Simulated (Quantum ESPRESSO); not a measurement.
# 2H-MoSe2, 2 layers, AA' stacking, stepped through the field along the normal, part 3 of 4

Wanted: a table for 2H-MoSe2, 2 layers, AA' stacking against the field along the normal, and what can be fitted to it.

Quantum ESPRESSO 7.5; plane-wave DFT, PBE, GBRV ultrasoft pseudopotentials.

So far. Step 2 (Relaxing cell and ions of the reference):  The last row is no step: it is a fresh SCF in the final cell with a new plane-wave basis, +1 meV from the row before.

## Step 5: Band structure, 0 V/Å

Bands along a path place the edges.

The input, m0.bands.in:

```
&control
  prefix = 'm0.bands'
  outdir = './out'
  pseudo_dir = './pseudo'
  calculation = 'bands'
  tefield = .true.
  dipfield = .true.
/
&system
  ibrav = 0
  nat = 6
  ntyp = 2
  ecutwfc = 40
  ecutrho = 200
  occupations = 'smearing'
  smearing = 'fd'
  degauss = 0.002
  edir = 3
  emaxpos = 0.97
  eopreg = 0.04
  eamp = 0.0
  nbnd = 32
/
&electrons
  conv_thr = 1e-07
  mixing_beta = 0.4
  electron_maxstep = 120
  mixing_mode = 'local-TF'
/
ATOMIC_SPECIES
  Se  78.9710  se_pbe_v1.uspp.F.UPF
  Mo  95.9500  mo_pbe_v1.uspp.F.UPF
CELL_PARAMETERS angstrom
  3.28175347800000 0.00000000000000 0.00000000000000
  -1.64087673900000 2.84208188000000 0.00000000000000
  0.00000000000000 0.00000000000000 27.26212734700000
ATOMIC_POSITIONS crystal
  Se  0.333333333300 0.666666666700 0.320599441100
  Mo  0.000000000000 0.000000000000 0.382002091400
  Se  0.333333333300 0.666666666700 0.443413691500
  Se  0.000000000000 0.000000000000 0.556586308500
  Mo  0.333333333300 0.666666666700 0.617997908600
  Se  0.000000000000 0.000000000000 0.679400558900
K_POINTS crystal_b
4
  0.0000000000 0.0000000000 0.0000000000 10
  0.5000000000 0.0000000000 0.0000000000 10
  0.3333333333 0.3333333333 0.0000000000 10
  0.0000000000 0.0000000000 0.0000000000 1
```

Run with:

```
$ cp -r out/m0.scf.save out/m0.bands.save
$ cp out/m0.scf.xml out/m0.bands.xml
$ OMP_NUM_THREADS=1 mpirun -n 4 pw.x -nk 4 -in m0.bands.in > m0.bands.out
```

What it wrote:

```text
[banner, memory and clock lines left out]
Program PWSCF v.7.5 starts

          URL

     Presently no symmetry can be used with electric field

     Atomic positions and unit cell read from directory:
     ./out/m0.bands.save/

     G-vector sticks info

     bravais-lattice index     =            0
     lattice parameter (alat)  =       6.2016  a.u.
     unit-cell volume          =    1715.9273 (a.u.)^3
     number of atoms/cell      =            6
     number of atomic types    =            2
     number of electrons       =        52.00
     number of Kohn-Sham states=           32
     kinetic-energy cutoff     =      40.0000  Ry
     charge density cutoff     =     200.0000  Ry
     Exchange-correlation= SLA  PW   PBE  PBE
                           (   1   4   3   4   0   0   0)

     celldm(1)=   6.201615  celldm(2)=   0.000000  celldm(3)=   0.000000
     celldm(4)=   0.000000  celldm(5)=   0.000000  celldm(6)=   0.000000

     crystal axes: (cart. coord. in units of alat)
               a(1) = (   1.000000   0.000000   0.000000 )
               a(2) = (  -0.500000   0.866025   0.000000 )
               a(3) = (   0.000000   0.000000   8.307183 )

     reciprocal axes: (cart. coord. in units 2 pi/alat)
               b(1) = (  1.000000  0.577350 -0.000000 )
               b(2) = (  0.000000  1.154701  0.000000 )
               b(3) = (  0.000000 -0.000000  0.120378 )

     PseudoPot. # 1 for Se read from file:
     ./pseudo/se_pbe_v1.uspp.F.UPF
     Pseudo is Ultrasoft + core correction, Zval =  6.0
     Generated by new atomic code, or converted to UPF format
     Using radial grid of  877 points,  6 beta functions with:
                l(1) =   0
                l(2) =   0
                l(3) =   1
                l(4) =   1
                l(5) =   2
                l(6) =   2
     Q(r) pseudized with  8 coefficients,  rinner =    1.300   1.300   1.300
                                                       1.300   1.300

     PseudoPot. # 2 for Mo read from file:
     ./pseudo/mo_pbe_v1.uspp.F.UPF
     Pseudo is Ultrasoft + core correction, Zval = 14.0
     Generated by new atomic code, or converted to UPF format
     Using radial grid of  889 points,  6 beta functions with:
                l(1) =   0
                l(2) =   0
                l(3) =   1
                l(4) =   1
                l(5) =   2
                l(6) =   2
     Q(r) pseudized with  6 coefficients,  rinner =    1.000   1.000   1.000
                                                       1.000   1.000

     atomic species   valence    mass     pseudopotential
     Se                6.00    78.97100     Se( 1.00)
     Mo               14.00    95.95000     Mo( 1.00)

     No symmetry found

   Cartesian axes

     site n.     atom                  positions (alat units)
         1        Se     tau(   1) = (  -0.0000000   0.5773503   2.6632783  )
         2        Mo     tau(   2) = (   0.0000000   0.0000000   3.1733614  )
         3        Se     tau(   3) = (  -0.0000000   0.5773503   3.6835188  )
         4        Se     tau(   4) = (   0.0000000   0.0000000   4.6236644  )
         5        Mo     tau(   5) = (  -0.0000000   0.5773503   5.1338218  )
         6        Se     tau(   6) = (   0.0000000   0.0000000   5.6439049  )

     number of k points=    31  Fermi-Dirac smearing, width (Ry)=  0.0020
                       cart. coord. in units 2pi/alat
        k(    1) = (   0.0000000   0.0000000   0.0000000), wk =   0.0645161
        k(    2) = (   0.0500000   0.0288675   0.0000000), wk =   0.0645161
        k(    3) = (   0.1000000   0.0577350   0.0000000), wk =   0.0645161
        k(    4) = (   0.1500000   0.0866025   0.0000000), wk =   0.0645161
        k(    5) = (   0.2000000   0.1154701   0.0000000), wk =   0.0645161
        k(    6) = (   0.2500000   0.1443376   0.0000000), wk =   0.0645161
        k(    7) = (   0.3000000   0.1732051   0.0000000), wk =   0.0645161
        k(    8) = (   0.3500000   0.2020726   0.0000000), wk =   0.0645161
        k(    9) = (   0.4000000   0.2309401   0.0000000), wk =   0.0645161
        k(   10) = (   0.4500000   0.2598076   0.0000000), wk =   0.0645161
        k(   11) = (   0.5000000   0.2886751   0.0000000), wk =   0.0645161
        k(   12) = (   0.4833333   0.3175426   0.0000000), wk =   0.0645161
        k(   13) = (   0.4666667   0.3464102   0.0000000), wk =   0.0645161
        k(   14) = (   0.4500000   0.3752777   0.0000000), wk =   0.0645161
        k(   15) = (   0.4333333   0.4041452   0.0000000), wk =   0.0645161
        k(   16) = (   0.4166667   0.4330127   0.0000000), wk =   0.0645161
        k(   17) = (   0.4000000   0.4618802   0.0000000), wk =   0.0645161
        k(   18) = (   0.3833333   0.4907477   0.0000000), wk =   0.0645161
        k(   19) = (   0.3666667   0.5196152   0.0000000), wk =   0.0645161
        k(   20) = (   0.3500000   0.5484828   0.0000000), wk =   0.0645161
        k(   21) = (   0.3333333   0.5773503   0.0000000), wk =   0.0645161
        k(   22) = (   0.3000000   0.5196152   0.0000000), wk =   0.0645161
        k(   23) = (   0.2666667   0.4618802   0.0000000), wk =   0.0645161
        k(   24) = (   0.2333333   0.4041452   0.0000000), wk =   0.0645161
        k(   25) = (   0.2000000   0.3464102   0.0000000), wk =   0.0645161
        k(   26) = (   0.1666667   0.2886751   0.0000000), wk =   0.0645161
        k(   27) = (   0.1333333   0.2309401   0.0000000), wk =   0.0645161
        k(   28) = (   0.1000000   0.1732051   0.0000000), wk =   0.0645161
        k(   29) = (   0.0666667   0.1154701   0.0000000), wk =   0.0645161
        k(   30) = (   0.0333333   0.0577350   0.0000000), wk =   0.0645161
        k(   31) = (   0.0000000   0.0000000   0.0000000), wk =   0.0645161

     Dense  grid:    81675 G-vectors     FFT dimensions: (  27,  27, 240)

     Smooth grid:    58647 G-vectors     FFT dimensions: (  25,  25, 216)

     The potential is recalculated from file :
     ./out/m0.bands.save/charge-density

     negative rho (up, down):  3.012E-03 0.000E+00

     Adding external electric field

     Computed dipole along edir(3) :
        Dipole                0.0000 Ry au,          0.0001 Debye
        Dipole field          0.0000 Ry au,

        Potential amp.       -0.0000 Ry
        Total length         49.4572 bohr

     Starting wfcs are   42 randomized atomic wfcs

     Band Structure Calculation
     Davidson diagonalization with overlap
     c_bands:  2 eigenvalues not converged

     ethr =  1.92E-10,  avg # of iterations = 68.5

     End of band structure calculation

          k = 0.0000 0.0000 0.0000 (  7363 PWs)   bands (ev):

[...]
k = 0.4500 0.2598 0.0000 (  7350 PWs)   bands (ev):

   -58.7027 -58.7023 -32.9540 -32.9537 -32.8314 -32.8311 -32.7522 -32.7519
   -10.4830 -10.3929 -10.2661 -10.2041  -3.6623  -3.4858  -2.7994  -2.6658
    -1.9245  -1.5725  -0.6567  -0.6030   0.0429   0.2243   1.2510   1.3444
     1.3877   1.5199   4.0539   4.0887   4.3111   4.5181   5.3493   5.9591

          k = 0.5000 0.2887 0.0000 (  7316 PWs)   bands (ev):

   -58.7020 -58.7017 -32.9605 -32.9601 -32.8300 -32.8296 -32.7537 -32.7534
   -10.4151 -10.3359 -10.2292 -10.1806  -3.7492  -3.5726  -2.8667  -2.7438
    -1.9314  -1.5848  -0.6865  -0.6325   0.0382   0.1911   1.3327   1.3764
     1.4154   1.5547   4.0611   4.0866   4.3875   4.5683   5.3861   5.9930

          k = 0.4833 0.3175 0.0000 (  7336 PWs)   bands (ev):

   -58.7020 -58.7016 -32.9596 -32.9592 -32.8298 -32.8295 -32.7556 -32.7552
   -10.4094 -10.3308 -10.2253 -10.1771  -3.7335  -3.5575  -2.8645  -2.7477
    -1.9266  -1.5813  -0.6972  -0.6609   0.0384   0.2036   1.1419   1.2302
     1.5381   1.6404   4.0735   4.0835   4.3920   4.5766   5.4087   5.9299

          k = 0.4667 0.3464 0.0000 (  7356 PWs)   bands (ev):

   -58.7018 -58.7015 -32.9568 -32.9565 -32.8294 -32.8290 -32.7611 -32.7607
   -10.3928 -10.3158 -10.2137 -10.1671  -3.6865  -3.5126  -2.8588  -2.7602
    -1.9128  -1.5715  -0.7347  -0.7260   0.0371   0.2319   0.8493   0.9633
     1.6389   1.7356   4.0730   4.1013   4.4106   4.6019   5.4714   5.7235

          k = 0.4500 0.3753 0.0000 (  7348 PWs)   bands (ev):

   -58.7015 -58.7011 -32.9523 -32.9520 -32.8286 -32.8283 -32.7699 -32.7696
   -10.3661 -10.2918 -10.1952 -10.1512  -3.6090  -3.4388  -2.8522  -2.7822
    -1.8918  -1.5573  -0.8303  -0.7646   0.0294   0.2571   0.5027   0.6385
     1.7033   1.8037   4.0521   4.1177   4.4593   4.6446   5.4563   5.5496

          k = 0.4333 0.4041 0.0000 (  7362 PWs)   bands (ev):

   -58.7011 -58.7007 -32.9462 -32.9458 -32.8277 -32.8274 -32.7816 -32.7813
   -10.3310 -10.2607 -10.1711 -10.1308  -3.5025  -3.3380  -2.8486  -2.8147
    -1.8662  -1.5419  -0.9248  -0.8044  -0.0064   0.1421   0.2217   0.3203
     1.7494   1.8560   4.0167   4.0976   4.5500   4.7050   5.1833   5.5199

          k = 0.4167 0.4330 0.0000 (  7350 PWs)   bands (ev):

   -58.7006 -58.7003 -32.9385 -32.9382 -32.8267 -32.8263 -32.7957 -32.7954
   -10.2895 -10.2248 -10.1430 -10.1076  -3.3692  -3.2128  -2.8569  -2.8523
    -1.8385  -1.5289  -1.0011  -0.8441  -0.2929  -0.1246   0.0159   0.2734
     1.7926   1.9042   3.9641   4.0404   4.6641   4.7817   4.9458   5.3501

          k = 0.4000 0.4619 0.0000 (  7316 PWs)   bands (ev):

   -58.7001 -58.6998 -32.9295 -32.9291 -32.8256 -32.8252 -32.8113 -32.8109
   -10.2445 -10.1871 -10.1132 -10.0838  -3.2135  -3.0669  -2.9044  -2.8666
    -1.8106  -1.5250  -1.0525  -0.9164  -0.6264  -0.4972  -0.0200   0.2365
     1.8426   1.9566   3.8951   3.9572   4.6658   4.8699   4.8782   5.1859

          k = 0.3833 0.4907 0.0000 (  7302 PWs)   bands (ev):

   -58.6997 -58.6993 -32.9194 -32.9191 -32.8275 -32.8272 -32.8245 -32.8242
   -10.1995 -10.1516 -10.0842 -10.0618  -3.0568  -2.9342  -2.9088  -2.8888
    -1.7857  -1.5501  -1.1326  -1.0999  -0.8159  -0.7709  -0.0526   0.1793
     1.9020   2.0160   3.8158   3.8612   4.5280   4.9542   4.9977   5.0694

          k = 0.3667 0.5196 0.0000 (  7292 PWs)   bands (ev):

   -58.6993 -58.6989 -32.9088 -32.9085 -32.8433 -32.8429 -32.8236 -32.8233
   -10.1584 -10.1228 -10.0590 -10.0441  -3.0330  -2.9212  -2.8124  -2.7418
    -1.7771  -1.6764  -1.3283  -1.2452  -0.9457  -0.8080  -0.0742   0.1070
     1.9651   2.0778   3.7377   3.7675   4.4220   4.9473   5.0840   5.1151

          k = 0.3500 0.5485 0.0000 (  7290 PWs)   bands (ev):

   -58.6990 -58.6987 -32.8990 -32.8987 -32.8566 -32.8563 -32.8230 -32.8227
   -10.1258 -10.1061 -10.0406 -10.0333  -3.0611  -2.9464  -2.6324  -2.5998
    -1.8983  -1.8137  -1.3909  -1.3907  -0.9304  -0.8390  -0.0717   0.0303
     2.0172   2.1292   3.6790   3.6946   4.3621   4.9076   5.1560   5.1911

          k = 0.3333 0.5774 0.0000 (  7302 PWs)   bands (ev):

   -58.6989 -58.6986 -32.8943 -32.8939 -32.8627 -32.8623 -32.8228 -32.8225
   -10.1067 -10.1065 -10.0317 -10.0315  -3.0734  -2.9569  -2.5365  -2.5363
    -2.0198  -1.8561  -1.4152  -1.4151  -0.8832  -0.8831  -0.0356  -0.0354
     2.0386   2.1505   3.6611   3.6614   4.3439   4.8952   5.2023   5.2026

          k = 0.3000 0.5196 0.0000 (  7310 PWs)   bands (ev):

   -58.6994 -58.6990 -32.9053 -32.9050 -32.8455 -32.8452 -32.8239 -32.8236
   -10.1740 -10.1309 -10.0664 -10.0465  -3.0139  -2.8988  -2.7612  -2.7003
    -1.6819  -1.6736  -1.4686  -1.2723  -0.9981  -0.8043  -0.0543   0.1329
     1.9461   2.0544   3.7300   3.7904   4.3941   4.9172   5.0155   5.1498

          k = 0.2667 0.4619 0.0000 (  7322 PWs)   bands (ev):

   -58.7009 -58.7005 -32.9125 -32.9122 -32.8273 -32.8270 -32.8184 -32.8181
   -10.3410 -10.2610 -10.1632 -10.1106  -2.9679  -2.8475  -2.7705  -2.6955
    -1.5604  -1.5152  -1.2017  -1.0278  -0.9789  -0.7639   0.1401   0.3782
     1.7429   1.8350   3.8160   4.0391   4.4633   4.7237   4.7685   5.0509

          k = 0.2333 0.4041 0.0000 (  7324 PWs)   bands (ev):

   -58.7035 -58.7032 -32.9053 -32.9050 -32.8333 -32.8330 -32.7911 -32.7908
   -10.6015 -10.4916 -10.3165 -10.2262  -2.9464  -2.8021  -2.4188  -2.3406
    -1.6634  -1.4889  -1.2154  -0.8806  -0.5278  -0.4330   0.4572   0.6397
     1.5614   1.6267   3.6840   4.1551   4.4317   4.4670   4.5820   5.0269

          k = 0.2000 0.3464 0.0000 (  7334 PWs)   bands (ev):

   -58.7071 -58.7068 -32.8830 -32.8827 -32.8416 -32.8413 -32.7657 -32.7653
   -10.9264 -10.7934 -10.5069 -10.3803  -2.8237  -2.5900  -1.9835  -1.8714
    -1.7117  -1.5381  -1.2089  -0.8274  -0.0099  -0.0002   0.7965   0.8697
     1.4406   1.4821   3.4885   3.9675   4.3436   4.4194   4.4669   4.9429

          k = 0.1667 0.2887 0.0000 (  7354 PWs)   bands (ev):

   -58.7114 -58.7111 -32.8516 -32.8512 -32.8483 -32.8479 -32.7432 -32.7429
   -11.2749 -11.1258 -10.7109 -10.5525  -2.8025  -2.3592  -1.7365  -1.6662
    -1.4439  -1.2316  -0.9690  -0.6649   0.3709   0.3826   1.0323   1.0957
     1.3537   1.3838   3.4786   3.9133   4.2821   4.3352   4.3973   4.8243

          k = 0.1333 0.2309 0.0000 (  7312 PWs)   bands (ev):

   -58.7160 -58.7157 -32.8621 -32.8618 -32.8060 -32.8057 -32.7245 -32.7242
   -11.6084 -11.4491 -10.9066 -10.7217  -2.9992  -2.4210  -1.3972  -1.3826
    -1.1845  -0.7301  -0.4249  -0.3011   0.4964   0.5062   1.1058   1.2960
     1.3854   1.4710   3.6812   4.0473   4.2618   4.3694   4.4652   4.7154

          k = 0.1000 0.1732 0.0000 (  7289 PWs)   bands (ev):

   -58.7203 -58.7200 -32.8720 -32.8717 -32.7627 -32.7624 -32.7099 -32.7095
   -11.8966 -11.7312 -11.0760 -10.8706  -3.2748  -2.6676  -0.9623  -0.9308
    -0.8914  -0.3269   0.1593   0.2169   0.3592   0.3719   1.1036   1.3715
     1.5167   1.7914   4.0413   4.2601   4.3278   4.6189   4.6446   4.7370

          k = 0.0667 0.1155 0.0000 (  7329 PWs)   bands (ev):

   -58.7239 -58.7236 -32.8801 -32.8798 -32.7253 -32.7250 -32.6994 -32.6991
   -12.1173 -11.9485 -11.2059 -10.9859  -3.5202  -2.9063  -0.7011  -0.4703
    -0.4527   0.0731   0.1707   0.1826   0.6252   0.6609   1.0647   1.3333
     1.5892   2.0946   4.5319   4.5653   4.5686   4.7513   4.9062   5.0178

          k = 0.0333 0.0577 0.0000 (  7367 PWs)   bands (ev):

   -58.7262 -58.7259 -32.8855 -32.8852 -32.7001 -32.6997 -32.6932 -32.6929
   -12.2554 -12.0851 -11.2872 -11.0585  -3.6839  -3.0686  -0.5038  -0.1328
    -0.1218   0.0390   0.0486   0.4745   0.8954   0.9235   1.0236   1.1741
     1.5977   2.2654   4.8615   4.8772   5.0183   5.0257   5.0745   5.1108

          k = 0.0000 0.0000 0.0000 (  7363 PWs)   bands (ev):

   -58.7270 -58.7267 -32.8873 -32.8870 -32.6911 -32.6911 -32.6908 -32.6908
   -12.3024 -12.1316 -11.3149 -11.0833  -3.7410  -3.1256  -0.4267  -0.0077
    -0.0077   0.0013   0.0013   0.7553   0.9802   0.9802   1.0065   1.0065
     1.5922   2.3124   4.9876   4.9876   5.0368   5.0368   5.2055   5.2055

     XML data file, pseudopotentials, collected wavefunctions

                                        0.00s GPU  (     639 calls)
```

Wall time 53 s (4 MPI ranks of Arm Neoverse V2, shared host); peak memory 0.42 GiB.

Band numbers count within the set of bands kept for display. Electronic bands along the path, in eV, zero at the highest filled level of the SCF mesh; v1 is the highest filled band, c1 the lowest empty one:

```csv
point,v4,v3,v2,v1,c1,c2,c3,c4
Γ,-1.31,-1.31,-0.72,0.00,2.68,2.68,2.72,2.72
halfway,-1.54,-1.42,-1.08,-1.00,1.46,1.83,2.00,2.14
M,-0.98,-0.94,-0.90,-0.76,1.75,1.77,2.08,2.26
halfway,-2.30,-2.04,-0.52,-0.41,1.65,1.73,2.35,2.47
K,-2.35,-2.35,-0.27,-0.16,1.35,1.35,2.03,2.58
halfway,-1.28,-1.22,-0.96,-0.93,1.17,1.60,1.97,2.02
Γ,-1.31,-1.31,-0.72,0.00,2.68,2.68,2.72,2.72
```

Along this path the valence top lies at Γ and the conduction bottom between K and Γ.

## Step 6: Self-consistent run, 0.05 V/Å

The input, m1.scf.in:

```
&control
  prefix = 'm1.scf'
  outdir = './out'
  pseudo_dir = './pseudo'
  calculation = 'scf'
  tprnfor = .true.
  tefield = .true.
  dipfield = .true.
/
&system
  ibrav = 0
  nat = 6
  ntyp = 2
  ecutwfc = 40
  ecutrho = 200
  occupations = 'smearing'
  smearing = 'fd'
  degauss = 0.002
  edir = 3
  emaxpos = 0.97
  eopreg = 0.04
  eamp = 0.00097235
  nbnd = 32
/
&electrons
  conv_thr = 1e-09
  mixing_beta = 0.4
  electron_maxstep = 120
  mixing_mode = 'plain'
  startingpot = 'file'
/
ATOMIC_SPECIES
  Se  78.9710  se_pbe_v1.uspp.F.UPF
  Mo  95.9500  mo_pbe_v1.uspp.F.UPF
CELL_PARAMETERS angstrom
  3.28175347800000 0.00000000000000 0.00000000000000
  -1.64087673900000 2.84208188000000 0.00000000000000
  0.00000000000000 0.00000000000000 27.26212734700000
ATOMIC_POSITIONS crystal
  Se  0.333333333300 0.666666666700 0.320599441100
  Mo  0.000000000000 0.000000000000 0.382002091400
  Se  0.333333333300 0.666666666700 0.443413691500
  Se  0.000000000000 0.000000000000 0.556586308500
  Mo  0.333333333300 0.666666666700 0.617997908600
  Se  0.000000000000 0.000000000000 0.679400558900
K_POINTS automatic
  12 12 1 0 0 0
```

Run with:

```
$ cp -r out/m0.scf.save out/m1.scf.save
$ OMP_NUM_THREADS=1 mpirun -n 4 pw.x -nk 4 -in m1.scf.in > m1.scf.out
```

What it wrote:

```text
[banner, memory and clock lines left out]
Program PWSCF v.7.5 starts
[...]
number of electrons       =        52.00
     number of Kohn-Sham states=           32
     kinetic-energy cutoff     =      40.0000  Ry
     charge density cutoff     =     200.0000  Ry
[...]
number of k points=    74  Fermi-Dirac smearing, width (Ry)=  0.0020
[...]
Dense  grid:    81675 G-vectors     FFT dimensions: (  27,  27, 240)
[...]
The initial density is read from file :
[...]
negative rho (up, down):  3.012E-03 0.000E+00
[...]
Starting wfcs are   42 randomized atomic wfcs
[...]
negative rho (up, down):  3.013E-03 0.000E+00
[...]
estimated scf accuracy    <       0.00685054 Ry
[...]
negative rho (up, down):  3.013E-03 0.000E+00
[...]
estimated scf accuracy    <       0.11711659 Ry
[...]
negative rho (up, down):  3.012E-03 0.000E+00
[...]
estimated scf accuracy    <       0.00004665 Ry
[...]
negative rho (up, down):  3.012E-03 0.000E+00
[...]
estimated scf accuracy    <       0.00001454 Ry
[...]
negative rho (up, down):  3.012E-03 0.000E+00
[...]
estimated scf accuracy    <       0.00000368 Ry
[...]
negative rho (up, down):  3.012E-03 0.000E+00
[...]
estimated scf accuracy    <       0.00000230 Ry
[...]
negative rho (up, down):  3.011E-03 0.000E+00
[...]
estimated scf accuracy    <       0.00000028 Ry
[...]
negative rho (up, down):  3.011E-03 0.000E+00
[...]
estimated scf accuracy    <       0.00000002 Ry
[...]
negative rho (up, down):  3.011E-03 0.000E+00
[...]
estimated scf accuracy    <          8.4E-09 Ry
[...]
negative rho (up, down):  3.011E-03 0.000E+00
[...]
estimated scf accuracy    <          4.9E-09 Ry
[...]
negative rho (up, down):  3.011E-03 0.000E+00
[...]
Computed dipole along edir(3) :
        Dipole                0.0550 Ry au,          0.1398 Debye
        Dipole field          0.0004 Ry au,
        E field amplitude [Ha a.u.]:  9.7235E-04
        Potential amp.        0.0563 Ry
        Total length         49.4572 bohr
[...]
the Fermi energy is     2.8590 ev
!    total energy              =    -453.38388843 Ry
     estimated scf accuracy    <          4.8E-10 Ry
     smearing contrib. (-TS)   =      -0.00000000 Ry
     internal energy E=F+TS    =    -453.38388843 Ry
[...]
one-electron contribution =   -2920.75944542 Ry
     hartree contribution      =    1467.38935918 Ry
     xc contribution           =    -157.71283579 Ry
     ewald contribution        =    1157.69911842 Ry
     electric field correction =      -0.00008482 Ry
     convergence has been achieved in  11 iterations
     negative rho (up, down):  3.011E-03 0.000E+00
[...]
Total force =     0.007624     Total SCF correction =     0.000142
[...]
```

Wall time 1.8 min (4 MPI ranks); peak memory 0.75 GiB.

This step gave:

```
free energy                          : -6168.6021 eV
Fermi energy                         : 2.859 eV
dipole along the normal              : 0.02911 e·Å
valence top, on the run's zero       : 2.321 eV
conduction bottom, on the run's zero : 3.486 eV
gap by band count                    : 1.165 eV
```

(Continued in part 4 of 4.)

[Logs are printed without paths, hosts, clocks, repeated set-up lines and the standing remarks that a program may print on its own settings, such as how far it seeks lower states.]

[Hosts, paths, dates, database ids (printed as entryN), source tags and the programs' standing remarks are cut or masked in the printed files.]

[Maps of the electrostatic potential energy from the unnamed code leave out the sawtooth potential of an applied field or a dipole correction, so their vacuum need not be flat; planar profiles and work functions include it.]
